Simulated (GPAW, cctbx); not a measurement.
# How far are the atoms of Li2AlTlBr6 from free atoms?

Aim: compute the bonding part of the density of Li2AlTlBr6, find which reflections carry it, and see how it biases an ordinary refinement.

The cell comes from substitution in a known structure type and wasn't matched to any measured phase. All numbers below are calculated.

**1. Find the equilibrium geometry**

The density hangs on the geometry, so cell and atoms are relaxed first, with the symmetry held. The cutoff is set higher than for the density because stress converges slowly with plane waves.

Settings: GPAW 26.7.0, PBE, 670 eV, 3×3×3 k-points, Fermi–Dirac width 0.05 eV, BFGS to 0.03 eV/Å.

```text
cell
1.0
     0.000000000    5.265500000    5.265500000
     5.265500000    0.000000000    5.265500000
     5.265500000    5.265500000    0.000000000
Tl Br Al Li
1 6 1 2
Direct
0.500000000 0.500000000 0.500000000
0.780000000 0.780000000 0.220000000
0.780000000 0.220000000 0.780000000
0.220000000 0.780000000 0.220000000
0.220000000 0.780000000 0.780000000
0.220000000 0.220000000 0.780000000
0.780000000 0.220000000 0.220000000
0.000000000 0.000000000 0.000000000
0.250000000 0.250000000 0.250000000
0.750000000 0.750000000 0.750000000
```

```console
$ OMP_NUM_THREADS=1 mpirun -n 4 gpaw python run.py > gpaw.log
```

```text
BFGS:    0      -27.477717        1.894191
BFGS:    1      -27.817456        1.317724
BFGS:    2      -28.299619        0.840450
BFGS:    3      -28.355938        0.743586
...
BFGS:    7      -28.861505        0.531272
BFGS:    8      -28.938888        0.215665
BFGS:    9      -28.951578        0.019030
cell  7.9567 7.9567 7.9567  60.00 60.00 60.00
volume 356.187 A^3, largest force 0.017 eV/A, largest stress 0.09 GPa
```

The cell moved far, while the k-mesh and basis were chosen for the start, so the final shape may be somewhat biased.

After 9 steps the volume has changed by +22.0 % and the energy by -1.474 eV; the largest stress left is 0.09 GPa. It took 3.5 min on 4 cores of Arm Neoverse V1 (shared host), peak memory 1.9 GiB.

Relaxed structure: Fm-3m (no. 225), a = 11.2524 Å, b = 11.2524 Å, c = 11.2524 Å, α = 90.00°, β = 90.00°, γ = 90.00°.

| atom | mult. | x | y | z |
| --- | --- | --- | --- | --- |
| Tl1 | 4 | 1/2 | 0 | 0 |
| Br1 | 24 | 0 | 0 | 0.7760 |
| Al1 | 4 | 0 | 0 | 0 |
| Li1 | 8 | 1/4 | 3/4 | 3/4 |

**2. The all-electron density**

X-rays see the whole electron density, so the PAW density is rebuilt with its core regions. Subtracting spherical free atoms from the same code cancels the cores and leaves the deformation density Δρ, the part due to bonding.

Settings: PBE, 550 eV, 3×3×3 k-points, Fermi–Dirac width 0.05 eV; primitive cell of 10 atoms.

```console
$ OMP_NUM_THREADS=1 mpirun -n 4 gpaw python run.py > gpaw.log
```

```text
|iter:   1|       0s |  -29.943500 | -0.70 |       |
|iter:   2|       1s |  -29.761398 | -2.49 | -1.14 |
|iter:   3|       3s |  -29.067218 | -1.58 | -1.17 |
...
|iter:   7|      11s |  -28.946087c| -5.79 | -3.04 |
|iter:   8|      12s |  -28.946131c| -6.49 | -3.44 |
|iter:   9|      14s |  -28.946132c| -7.79c| -4.42c|
```

```text
grid (90, 90, 90)  electrons 310.000  moved by bonding 1.817 e
deformation density beyond 0.5 A of the nuclei: max 0.097, min -0.071 e/A^3
atom        x       y       z   Voronoi charge  moment
Tl1    0.5000  0.5000  0.5000      0.196       0.00
Br2    0.7759  0.7759  0.2241     -0.240       0.00
Br3    0.7759  0.2241  0.7759     -0.240       0.00
Br4    0.2241  0.7759  0.2241     -0.240       0.00
Br5    0.2241  0.7759  0.7759     -0.240       0.00
Br6    0.2241  0.2241  0.7759     -0.240       0.00
Br7    0.7759  0.2241  0.2241     -0.240       0.00
Al8    0.0000  0.0000  0.0000      0.243       0.00
Li9    0.2500  0.2500  0.2500      0.501       0.00
Li10   0.7500  0.7500  0.7500      0.501       0.00
mean inner potential of superposed free atoms 9.097 V
total magnetic moment 0.000 muB
```

Deformation density in a plane through the shortest contact of the Br atom at the origin, in 0.01 e/Å³ (clipped at ±99); x from -1.6 to 4.1 Å, y from 2.4 down to -2.4 Å:

```text
  1   0   0   0   0   0   0   1   2   2   .   .  -1   3   2   1
  0   0   0   0   0   0   0   0   1   1  -3  -4  -2   1   1   0
  0   0   0   1   1   0   0   0   1   3   7   8   5   2   0   0
 -1   0   1   2   2   1   1   0   0   1   5   7   4   0   0   0
  0   0   1   3   4   2   2   2  -1  -4  -3  -2  -4  -3   1   2
  0   0   0   0   .  -3   1   7   2  -5  -3   .  -5  -3   5   6
  0   0  -3  -1   .   .   0  10   4  -3   .   .  -1  -1   8   8
  0   0   0   0   .  -3   1   7   2  -5  -3   .  -5  -3   5   6
  0   0   1   3   4   2   1   2  -1  -3  -3  -2  -4  -3   1   2
 -1   0   1   2   2   1   1   0   0   1   5   7   4   0   0   0
  0   0   0   1   1   0   0   0   1   3   6   8   5   2   0   0
  0   0   0   0   0   0   0   0   1   1  -3  -4  -2   1   1   0
  1   0   0   0   0   0   0   1   3   2   .   .  -1   3   2   1
```

Atoms in or within 0.15 Å of the plane: Br (0.0, 0.0), Al (2.5, 0.0) Å. Dots mark points within about 0.45 Å of a nucleus; large values next to them are atomic features.

Br gains most (-0.24 e) and Li loses most (+0.50 e), as electronegativity suggests. Such charges fall far short of formal ones, since overlapping free atoms already put density on their neighbours. Along the shortest contact from the Br atom at the map's origin, Br–Al at 2.52 Å, Δρ is +0.08 e/Å³ at the midpoint and highest, +0.10, 1.13 Å from Br (points within 0.5 Å of a nucleus left out): a bond charge, the mark of covalency. At the midpoints of other shortest contacts it is 0.00 (Tl–Br, 3.10 Å) e/Å³. Point values carry grid noise of about 0.01 e/Å³. The run needed 9 iterations, 30 s.

**3. From the density to structure factors**

The Fourier components of Δρ, added to those of the free atoms, give the static X-ray structure factors; the Mott–Bethe relation turns them into the Fourier components V of the potential that fast electrons feel.

```text
static structure factors of the conventional cell: F in electrons, V (Mott-Bethe) in volts
   h  k  l      d  |F| table  |F| free   |F| DFT   change   |V| free  |V| DFT  change %
   1  1  1  6.4966   135.898   135.701   135.081   -0.620     0.008    0.077        -
   0  2  0  5.6262   615.094   614.970   617.471    2.501     3.237    2.982     -7.9
   0  2  2  3.9783   134.204   134.171   130.987   -3.185     0.781    0.943     20.8
   1  3  1  3.3927   287.140   286.966   287.538    0.572     0.952    0.930     -2.2
   2  2  2  3.2483   364.655   364.898   366.979    2.081     2.676    2.605     -2.6
   0  4  0  2.8131   978.265   978.629   979.649    1.021     5.191    5.165     -0.5
   1  3  3  2.5815   414.670   414.653   415.487    0.835     1.608    1.591     -1.1
   0  4  2  2.5161   486.984   487.083   487.294    0.211     2.082    2.077     -0.2
   2  4  2  2.2969    81.451    81.130    81.519    0.389     0.185    0.179     -3.6
   3  3  3  2.1655   528.394   528.430   529.286    0.856     2.086    2.073     -0.6
   1  5  1  2.1655     8.011     7.776     7.954    0.178     0.460    0.463      0.6
   0  4  4  1.9892   836.035   835.931   834.981   -0.950     3.680    3.693      0.3
   1  5  3  1.9020   137.318   137.222   137.656    0.434     0.199    0.194     -2.5
   2  4  4  1.8754   402.961   402.834   402.094   -0.740     1.459    1.468      0.6
```

The largest X-ray change is -3.19 e on 022, 2.4 % of |F|. For electrons V goes as (Z − F)/g², so a change of F counts against Z − F, which is small at low angle and wherever the atoms' terms cancel: |V| of 022 moves by +20.8 % (0.78 to 0.94 V) against -2.4 % in |F|. The tabulated Hartree–Fock atoms differ from the free DFT atoms by up to 0.36 e, so the choice of reference atom matters too.

**4. The functional ladder**

The same geometry is run with other functionals, to see whether the bonding signal is larger than the spread between approximations. Free atoms are LDA for LDA and PBE otherwise. Any other changed setting is in the row's label.

| run | ΔF 022 (e) | ΔF 020 (e) | ΔF 222 (e) | q(Br) (e) | moved (e) | time |
| --- | --- | --- | --- | --- | --- | --- |
| PBE | -3.185 | +2.501 | +2.081 | -0.240 | 1.817 | 30 s |
| LDA | -3.058 | +2.291 | +1.775 | -0.227 | 1.690 | 28 s |
| revPBE | -3.274 | +2.629 | +2.291 | -0.250 | 1.947 | 31 s |

At the base's settings ΔF(022) spans -3.274 to -3.058 e, a spread of 7 % of the PBE value; over the three listed reflections the spread is at most 25 %, so sign and size hold across the functionals. Times are from shared hosts.

**5. What a spherical-atom refinement makes of it**

Routine crystallography fits spherical atoms. To see the bias, intensities are simulated from tabulated atoms plus the DFT change ΔF, so that bonding alone can misfit (11934 reflections of the full sphere, merged to the counts below, to 0.5 Å, 1.5 % proportional noise plus counting noise, assumed isotropic U as listed, Δρ smeared by the mean U) and refined with cctbx over different ranges.

| range | data | R1 | GooF | U Tl1 (true 0.0052) | U Br1 (true 0.0072) | U Al1 (true 0.0099) | U Li1 (true 0.0132) | largest shift (Å) | Δρ max, min (e/Å³) |
| --- | --- | --- | --- | --- | --- | --- | --- | --- | --- |
| all data | 353 | 0.0026 | 1.02 | 0.0052 | 0.0072 | 0.0099 | 0.0140 | 0.0000 | 0.15, -0.15 |
| low resolution, d > 0.84 | 93 | 0.0024 | 1.12 | 0.0052 | 0.0072 | 0.0098 | 0.0130 | 0.0000 | 0.09, -0.10 |
| high order, d < 0.75 | 231 | 0.0029 | 0.99 | 0.0052 | 0.0072 | 0.0099 | 0.0143 | 0.0001 | 0.14, -0.15 |
| occupancies free, d > 0.7 | 144 | 0.0023 | 1.05 | 0.0052 | 0.0072 | 0.0096 | 0.0134 | 0.0000 | 0.11, -0.10 |

With all data GooF is 1.02, so at this noise the bonding hardly shows; the top residual peak, near noise level, lies 1.04 Å from Br and 2.59 Å from Tl. No U is off by more than 3 s.u. at low resolution. With Tl1 held at 1 and the scale free, the other occupancies refine to Br1 1.000(0.001), Al1 0.995(0.004) and Li1 0.999(0.018), within three s.u. of full.

**6. Answer**

Bonding moves 1.82 e in the primitive cell of Li2AlTlBr6 and changes the structure factors of the conventional cell in the table above by at most 3.19 e (022, 2.4 %). The shortest bond, Br–Al, has Δρ = +0.08 e/Å³ at its midpoint, a covalent bond charge. At the base's settings ΔF(022) spans -3.274 to -3.058 e, a spread of 7 % of the PBE value; over the three listed reflections the spread is at most 25 %, so sign and size hold across the functionals. With all data GooF is 1.02, so at this noise the bonding hardly shows. Limits: static density, frozen cores, no spin–orbit coupling.

[Outputs are excerpts: Python notices, other lines and further rows are left out; steps that failed or that the build refused (PBEsol, TPSS) are not shown.]

[Logs are printed without paths, hosts, clocks, repeated set-up lines and the standing remarks that a program may print on its own settings, such as how far it seeks lower states.]
